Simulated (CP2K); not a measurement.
**Inner-shell spectrum of s-triazine**

Aim: the absorption lines of gas-phase s-triazine (C K edge), atom by atom, and how they depend on functional, basis and the core-level correction.

Main program and level: CP2K 2026.2; linear-response TDDFT with core-valence separation, all-electron GAPW.

## (1) The structure

Bond lengths: C1–N2 1.332 Å, N2–C3 1.332 Å, C3–N4 1.332 Å, N4–C5 1.332 Å, C1–N6 1.332 Å, C5–N6 1.332 Å, C1–H7 1.085 Å, C3–H8 1.085 Å, C5–H9 1.085 Å. Angles: C1–N2–C3 113.9°, N2–C1–N6 126.1°, N2–C1–H7 116.9°, N6–C1–H7 116.9°, N2–C3–N4 126.1°, N2–C3–H8 116.9°, N4–C3–H8 116.9°, C3–N4–C5 113.9°, N4–C5–N6 126.1°, N4–C5–H9 116.9°, N6–C5–H9 116.9°, C1–N6–C5 113.9°.

## (2) Geometry

The start structure is a rough guess, built from the bonding pattern.

Contents of run.inp:

```
&GLOBAL
  PROJECT mol
  RUN_TYPE GEO_OPT
  PRINT_LEVEL LOW
  PREFERRED_DIAG_LIBRARY SCALAPACK
&END GLOBAL
&MOTION
  &GEO_OPT
    OPTIMIZER BFGS
    MAX_ITER 60
    MAX_FORCE 6.0E-4
    MAX_DR 6.0E-3
    RMS_DR 3.0E-3
  &END GEO_OPT
&END MOTION
&FORCE_EVAL
  &DFT
    BASIS_SET_FILE_NAME BASIS_MOLOPT_UZH
    POTENTIAL_FILE_NAME POTENTIAL_UZH
    CHARGE 0
    &MGRID
      CUTOFF 320
      REL_CUTOFF 40
    &END MGRID
    &SCF
      EPS_SCF 1.0E-6
      MAX_SCF 60
    &END SCF
    &XC
      &XC_FUNCTIONAL PBE
      &END XC_FUNCTIONAL
    &END XC
  &END DFT
  &SUBSYS
    &CELL
      ABC 12 12 12
      PERIODIC XYZ
    &END CELL
    &TOPOLOGY
      &CENTER_COORDINATES
      &END CENTER_COORDINATES
    &END TOPOLOGY
    &COORD
      C     1.169100   -0.542700    0.028000
      N     0.126400   -1.361800   -0.100900
      C    -1.050300   -0.737600   -0.122900
      N    -1.243600    0.577300   -0.029800
      C    -0.118800    1.280300    0.094900
      N     1.117200    0.784500    0.130700
      H     2.152800   -0.999300    0.051500
      H    -1.933900   -1.358100   -0.226300
      H    -0.218800    2.357400    0.174700
    &END COORD
    &KIND C
      BASIS_SET TZV2P-MOLOPT-PBE-GTH-q4
      POTENTIAL GTH-PBE-q4
    &END KIND
    &KIND N
      BASIS_SET TZV2P-MOLOPT-PBE-GTH-q5
      POTENTIAL GTH-PBE-q5
    &END KIND
    &KIND H
      BASIS_SET TZV2P-MOLOPT-PBE-GTH-q1
      POTENTIAL GTH-PBE-q1
    &END KIND
  &END SUBSYS
&END FORCE_EVAL
```

Command:

```sh
$ OMP_NUM_THREADS=2 cp2k.psmp -i run.inp -o run.out
```

Numbers of over 12 decimals in the logs are rounded to 6 here.

Log:

```text
 [... set-up and first SCF ...]
    15 DIIS/Diag.  0.51E-06    0.7     0.00000053       -48.6527600688 -1.10E-12
  *** SCF run converged in    15 steps ***
  Electronic density on regular grids:        -30.0000000000       -0.0000000000
  Core density on regular grids:               29.9999999982       -0.0000000018
  Total charge density on r-space grids:       -0.0000000019
  Total charge density g-space grids:          -0.0000000019
  Overlap energy of the core charge distribution:               1.68857e-06
[...]
Total charge density on r-space grids:       -0.0000000016
  Total charge density g-space grids:          -0.0000000016
  Overlap energy of the core charge distribution:               1.31197e-06
  Self energy of the core charge distribution:               -118.756594
  Core Hamiltonian energy:                                     35.713733
  Hartree energy:                                              48.190235
  Exchange-correlation energy:                                -13.801298
  Total energy:                                               -48.653922
 ENERGY| Total FORCE_EVAL ( QS ) energy [hartree]            -48.653922
```

Elapsed: 2.2 min, on 2 threads of Arm Neoverse V2, shared host; peak memory 0.99 GiB; 4 min of CPU time.

The optimisation converged. Bond lengths (Å): C1–N2 1.345, C1–N6 1.344, N2–C3 1.343, C3–N4 1.344, N4–C5 1.343, C5–N6 1.344, C–H 1.093.

## (3) C K edge, PBEh(45%), aug-cc-pVDZ

One atom of each bonding pattern is excited: C1 (bonded to 2 N and H), counted 3 times.

Contents of run.inp:

```
&GLOBAL
  PROJECT mol
  RUN_TYPE ENERGY
  PRINT_LEVEL LOW
  PREFERRED_DIAG_LIBRARY SCALAPACK
&END GLOBAL
&FORCE_EVAL
  &DFT
    BASIS_SET_FILE_NAME EMSL_BASIS_SETS
    POTENTIAL_FILE_NAME POTENTIAL
    AUTO_BASIS RI_XAS MEDIUM
    CHARGE 0
    &MGRID
      CUTOFF 300
      REL_CUTOFF 50
      NGRIDS 5
    &END MGRID
    &QS
      METHOD GAPW
    &END QS
    &POISSON
      PERIODIC NONE
      PSOLVER WAVELET
    &END POISSON
    &SCF
      SCF_GUESS ATOMIC
      EPS_SCF 1.0E-07
      MAX_SCF 60
    &END SCF
    &XC
      &XC_FUNCTIONAL
        &HYB_GGA_XC_PBEH
          _BETA 0.45
        &END HYB_GGA_XC_PBEH
      &END XC_FUNCTIONAL
      &HF
        FRACTION 0.45
        &MEMORY
          MAX_MEMORY 4800
        &END MEMORY
      &END HF
    &END XC
    &XAS_TDP
      &DONOR_STATES
        DEFINE_EXCITED BY_INDEX
        ATOM_LIST 1
        STATE_TYPES 1s
        N_SEARCH 6
        LOCALIZE
      &END DONOR_STATES
      TAMM_DANCOFF T
      N_EXCITED 30
      GRID C 150 200
      &KERNEL
        RI_REGION 3
        &XC_FUNCTIONAL
          &HYB_GGA_XC_PBEH
            _BETA 0.45
          &END HYB_GGA_XC_PBEH
        &END XC_FUNCTIONAL
        &EXACT_EXCHANGE
          FRACTION 0.45
        &END EXACT_EXCHANGE
      &END KERNEL
    &END XAS_TDP
    &LOCALIZE
    &END LOCALIZE
  &END DFT
  &SUBSYS
    &CELL
      ABC 13 13 13
      PERIODIC NONE
    &END CELL
    &TOPOLOGY
      &CENTER_COORDINATES
      &END CENTER_COORDINATES
    &END TOPOLOGY
    &COORD
      C     1.188095   -0.523513    0.045548
      N     0.152520   -1.375189   -0.059952
      C    -1.043781   -0.765932   -0.106122
      N    -1.265325    0.558567   -0.052790
      C    -0.144006    1.289563    0.061035
      N     1.112475    0.816195    0.113830
      H     2.188187   -0.963656    0.078310
      H    -1.922211   -1.410485   -0.196337
      H    -0.265954    2.374450    0.116479
    &END COORD
    &KIND C
      BASIS_SET aug-cc-pVDZ
      POTENTIAL ALL
    &END KIND
    &KIND N
      BASIS_SET aug-cc-pVDZ
      POTENTIAL ALL
    &END KIND
    &KIND H
      BASIS_SET aug-cc-pVDZ
      POTENTIAL ALL
    &END KIND
  &END SUBSYS
&END FORCE_EVAL
```

Log:

```text
[banner, memory and clock lines left out]
 [... set-up lines ...]
 [... banner ...]
 TOTAL NUMBERS AND MAXIMUM NUMBERS
  Total number of            - Atomic kinds:                                   3
                             - Atoms:                                          9
                             - Shell sets:                                    63
                             - Shells:                                        69
                             - Primitive Cartesian functions:                123
                             - Cartesian basis functions:                    177
                             - Spherical basis functions:                    165
  Maximum angular momentum of the orbital basis functions:                     2
 SCF PARAMETERS         Density guess:                                    ATOMIC
                        max_scf:                                              60
                        max_scf_history:                                       0
                        max_diis:                                              4
                        eps_scf:                                        1.00E-07
                        eps_scf_history:                                0.00E+00
                        eps_diis:                                       1.00E-01
                        eps_eigval:                                     1.00E-05
                        level_shift [a.u.]:                             0.000000
                        Mixing method:                           DIRECT_P_MIXING
                        No outer SCF
 Extrapolation method: initial_guess
 Number of electrons:                                                         42
 Number of occupied orbitals:                                                 21
 Number of molecular orbitals:                                                21
 Number of orbital functions:                                                165
 Number of independent orbital functions:                                    165
 SCF WAVEFUNCTION OPTIMIZATION
  Step     Update method      Time    Convergence         Total energy    Change
     1 P_Mix/Diag. 0.40E+00    8.3     0.35530343      -281.8852172106 -2.82E+02
     2 P_Mix/Diag. 0.40E+00    1.9     0.21784111      -280.9582661836  9.27E-01
     3 P_Mix/Diag. 0.40E+00    1.9     0.13542527      -280.5337225821  4.25E-01
     4 P_Mix/Diag. 0.40E+00    1.8     0.08816250      -280.3283464136  2.05E-01
     5 DIIS/Diag.  0.69E-02    1.8     0.07205808      -280.2234211894  1.05E-01
     6 DIIS/Diag.  0.19E-02    1.8     0.00104639      -280.0931623149  1.30E-01
     7 DIIS/Diag.  0.85E-03    1.8     0.00115826      -280.0931708174 -8.50E-06
     8 DIIS/Diag.  0.74E-03    1.8     0.00057989      -280.0931721368 -1.32E-06
     9 DIIS/Diag.  0.19E-03    1.8     0.00020567      -280.0931729814 -8.45E-07
    10 DIIS/Diag.  0.56E-04    1.8     0.00002591      -280.0931730765 -9.52E-08
    11 DIIS/Diag.  0.14E-04    1.8     0.00001473      -280.0931730815 -5.01E-09
    12 DIIS/Diag.  0.10E-04    1.8     0.00000560      -280.0931730819 -4.06E-10
    13 DIIS/Diag.  0.69E-05    1.8     0.00000330      -280.0931730820 -8.82E-11
    14 DIIS/Diag.  0.10E-05    1.8     0.00000061      -280.0931730821 -5.17E-11
    15 DIIS/Diag.  0.37E-06    1.8     0.00000020      -280.0931730821 -1.14E-12
    16 DIIS/Diag.  0.13E-06    1.8     0.00000006      -280.0931730821 -1.71E-13
  *** SCF run converged in    16 steps ***
  Electronic density on regular grids:        -30.8137509010       11.1862490990
  Core density on regular grids:               42.0000000000       -0.0000000000
  Hard and soft densities (Lebedev):         -196.8432018456     -185.6569524317
  Total Rho_soft + Rho1_hard - Rho1_soft      -42.0000003150
  Total charge density (r-space):              -0.0000003150
  Total Rho_soft + Rho0_soft (g-space):        -0.0000003693
  Overlap energy of the core charge distribution:               4.4976e-06
  Self energy of the core charge distribution:               -234.968392
  Core Hamiltonian energy:                                    -43.004728
  Hartree energy:                                              87.036066
  Exchange-correlation energy:                                 -8.461344
  Hartree-Fock Exchange energy:                               -16.361914
  GAPW| Exc from hard and soft atomic rho1:                   -12.915091
  GAPW| local Eh = 1 center integrals:                        -51.417774
  Total energy:                                              -280.093173
  !===========================================================================!
  !                              XAS TDP                                      !
  !    Starting TDDFPT driven X-rays absorption spectroscopy calculations     !
  !===========================================================================!
  # Create and initialize the XAS_TDP environment
 LOCALIZE| The spread relative to a set of orbitals is computed
 LOCALIZE| Orbitals to be localized: Those with index between          1 and        6
 LOCALIZE| Spread defined by the Berry phase operator
 LOCALIZE| Optimal unitary transformation generated by Jacobi algorithm
  XAS_TDP| Reference calculation: Restricted Closed-Shell Kohn-Sham
  XAS_TDP| Tamm-Dancoff Approximation (TDA): On
  XAS_TDP| Transition Dipole Representation: VELOCITY
  XAS_TDP| EPS_PGF_XAS: 1.0E-05 (= EPS_PGF_ORB)
  XAS_TDP| EPS_FILTER: 1.0E-10
  XAS_TDP| Radial Grid(s) Info: Kind,  na,  nr
                                   C, 150, 200
  XAS_TDP| RI Region's Radius:  3.00 Ang
  XAS_TDP| XC Kernel Functional(s) used for the kernel:
 [... set-up lines ...]
  XAS_TDP| Exact Exchange Kernel: Yes
  EXACT_EXCHANGE| Scale: 0.450
  EXACT_EXCHANGE| Potential : Coulomb
  EXACT_EXCHANGE| EPS_SCREENING: 1.0E-08
  XAS_TDP| Overlap matrix occupation:  1.00
  # Localizing core orbitals for better identification
    Spread Functional     sum_in -w_i ln(|z_in|^2)    sum_in w_i(1-|z_in|^2)
                          sum_in w_i(1-|z_in|^2)/n
    Initial Spread (Berry) :                 1.9675782577        1.9516497229
                                             0.3252749538
    Localization by iterative Jacobi rotation
    Localization  for spin   1 converged in      2 iterations
    Spread Functional     sum_in -w_i ln(|z_in|^2)    sum_in w_i(1-|z_in|^2)
                          sum_in w_i(1-|z_in|^2)/n
    Total Spread (Berry) :                   0.5078655725        0.5073848068
                                             0.0845641345
  # Diagonalize localized MOs wrt the KS matrix in the subspace of each excited
    atom for better donor state identification.
  # Assign the relevant subset of the    6  lowest energy MOs to excited atoms
                    Associated    Associated        Distance to   MO spread (Ang^2)
  Spin  MO index    atom index     atom kind    MO center (Ang)   -w_i ln(|z_ij|^2)
     1         4             1             C          6.680E-05           2.756E-02
  # Integrating the xc kernel on the atomic grids ...
      Excited atom, natoms in RI_REGION:
                 1                    7
  # Computing the RI 3-center Coulomb integrals ...
  # Computing the RI 3-center Exchange integrals for batch    1(/   1) of 1 atoms of kind: C
  # Start of calculations for donor state of type 1s for atom   1 of kind C
    The following localized MO(s) have been associated with the donor state(s)
    based on the overlap with the components of a minimal STO basis:
                                             Spin   MO index     overlap(sum)
                                                1          4          1.00076
    The next best overlap for spin 1 is 0.00000 for MO with index    1
    Mulliken population analysis retricted to the associated MO(s) yields:
                                                  Spin  MO index     charge
                                                     1         4      1.001
    Calculations done:
    First singlet XAS excitation energy (eV):                281.810898
  !===========================================================================!
  !     End of TDDFPT driven X-rays absorption spectroscopy calculations      !
  !===========================================================================!
 ENERGY| Total FORCE_EVAL ( QS ) energy [hartree]           -280.093173
```

Run time: 41 s. Hardware: 2 threads; peak memory 1.7 GiB.

165 basis functions. The leading line of an atom is its first one with 35 % of the strongest within 2.5 eV of its lowest line over the strength cut. The first lines with a strength over 0.0015, states within 0.01 eV together:

```csv
atom,energy (eV),states,"strength, one atom"
"C1 (bonded to 2 N and H), 3 alike",281.81,1,0.0646
,286.72,1,0.0140
,287.69,1,0.0038
,288.74,1,0.0026
,289.02,1,0.0111
,289.50,1,0.0121
,290.57,1,0.0087
```

On this uncorrected scale the thresholds (GW2X ionisation energy less its shift, from the run below) lie at C1 288.8 eV; lines above them are discretised continuum.

Broadened with Gaussians of full width 0.5 eV, alike atoms added (oscillator strength per eV; rows of zeros left out):

```csv
E (eV),sum
281.25,0.011
281.50,0.125
281.75,0.348
282.00,0.245
282.25,0.044
282.50,0.002
286.25,0.007
286.50,0.047
286.75,0.078
287.00,0.033
287.25,0.006
287.50,0.014
287.75,0.022
288.00,0.013
288.25,0.008
288.50,0.013
288.75,0.043
289.00,0.074
289.25,0.071
289.50,0.074
289.75,0.036
290.00,0.009
290.25,0.020
290.50,0.050
290.75,0.045
291.00,0.028
291.25,0.073
291.50,0.134
291.75,0.073
292.00,0.019
292.25,0.025
292.50,0.024
292.75,0.031
293.00,0.091
293.25,0.191
```

## (4) GW2X correction, C K edge

Changed: GW2X switched on. The orbitals of the earlier run with this functional and basis are copied in, so most of the SCF is skipped.

Edit run.inp of step 3 so:

```diff
@@ -25,3 +25,3 @@
     &SCF
-      SCF_GUESS ATOMIC
+      SCF_GUESS RESTART
       EPS_SCF 1.0E-07
@@ -64,2 +64,4 @@
       &END KERNEL
+      &GW2X
+      &END GW2X
     &END XAS_TDP
```

Log:

```text
 [... SCF ...]
 Total energy:                                              -280.093173
 [...]
  # Start of calculations for donor state of type 1s for atom   1 of kind C
    The following localized MO(s) have been associated with the donor state(s)
    based on the overlap with the components of a minimal STO basis:
                                             Spin   MO index     overlap(sum)
                                                1          4          1.00076
    The next best overlap for spin 1 is 0.00000 for MO with index    1
    Mulliken population analysis retricted to the associated MO(s) yields:
                                                  Spin  MO index     charge
                                                     1         4      1.001
    - GW2X correction for donor MO with spin  1 and MO index    4:
                             iteration                convergence (eV)
                                     1                       11.307902
                                     2                        1.880381
                                     3                        0.021306
                                     4                        0.000002
      Final GW2X shift for this donor MO (eV):   5.888883
    Calculations done:
    First singlet XAS excitation energy (eV):                287.699779
    Ionization potentials for XPS (GW2X):                    294.669403
  !===========================================================================!
  !     End of TDDFPT driven X-rays absorption spectroscopy calculations      !
  !===========================================================================!
 ENERGY| Total FORCE_EVAL ( QS ) energy [hartree]           -278.714632
```

The job ended after 14 s (2 threads; peak memory 1.7 GiB; 25 s of CPU time).

The closing ENERGY line (-278.715 Ha) differs from the SCF total energy (-280.093 Ha); it is printed after the GW2X step and isn't used here.

Against PBEh(45%) in aug-cc-pVDZ, the leading line moves by +5.89 eV, to 287.70 eV.

```csv
atom,GW2X shift (eV),core ionisation energy (eV),leading line (eV),term value (eV)
C1,5.89,294.67,287.70,6.97
```

## (5) Another functional, C K edge

Changed: functional from PBEh(45%) to PBE.

Edit run.inp of step 3 so:

```diff
@@ -31,12 +31,5 @@
       &XC_FUNCTIONAL
-        &HYB_GGA_XC_PBEH
-          _BETA 0.45
-        &END HYB_GGA_XC_PBEH
+        &PBE
+        &END PBE
       &END XC_FUNCTIONAL
-      &HF
-        FRACTION 0.45
-        &MEMORY
-          MAX_MEMORY 4800
-        &END MEMORY
-      &END HF
     &END XC
@@ -56,9 +49,5 @@
         &XC_FUNCTIONAL
-          &HYB_GGA_XC_PBEH
-            _BETA 0.45
-          &END HYB_GGA_XC_PBEH
+          &PBE
+          &END PBE
         &END XC_FUNCTIONAL
-        &EXACT_EXCHANGE
-          FRACTION 0.45
-        &END EXACT_EXCHANGE
       &END KERNEL
```

Log:

```text
 [... SCF ...]
 Total energy:                                              -280.078483
 [...]
  # Start of calculations for donor state of type 1s for atom   1 of kind C
    The following localized MO(s) have been associated with the donor state(s)
    based on the overlap with the components of a minimal STO basis:
                                             Spin   MO index     overlap(sum)
                                                1          4          1.00170
    The next best overlap for spin 1 is 0.00000 for MO with index    1
    Mulliken population analysis retricted to the associated MO(s) yields:
                                                  Spin  MO index     charge
                                                     1         4      1.003
    Calculations done:
    First singlet XAS excitation energy (eV):                269.145659
  !===========================================================================!
  !     End of TDDFPT driven X-rays absorption spectroscopy calculations      !
  !===========================================================================!
 ENERGY| Total FORCE_EVAL ( QS ) energy [hartree]           -280.078483
```

It took 25 s on 2 threads; peak memory 1.2 GiB.

Against PBEh(45%) in aug-cc-pVDZ, the leading line moves by -12.41 eV, to 269.40 eV; the strength of C1's goes from 0.0646 to 0.0289. The next line of C1 over the strength cut lies 2.79 eV higher, against 4.91.

(Part 1 of 2 ends here.)

[Banner, clock and machine lines of the logs are left out without a mark of their own.]

[Logs are printed without paths, hosts, clocks, repeated set-up lines and the standing remarks that a program may print on its own settings, such as how far it seeks lower states.]

[Hosts, paths, dates, database ids (printed as entryN), source tags and the programs' standing remarks are cut or masked in the printed files.]
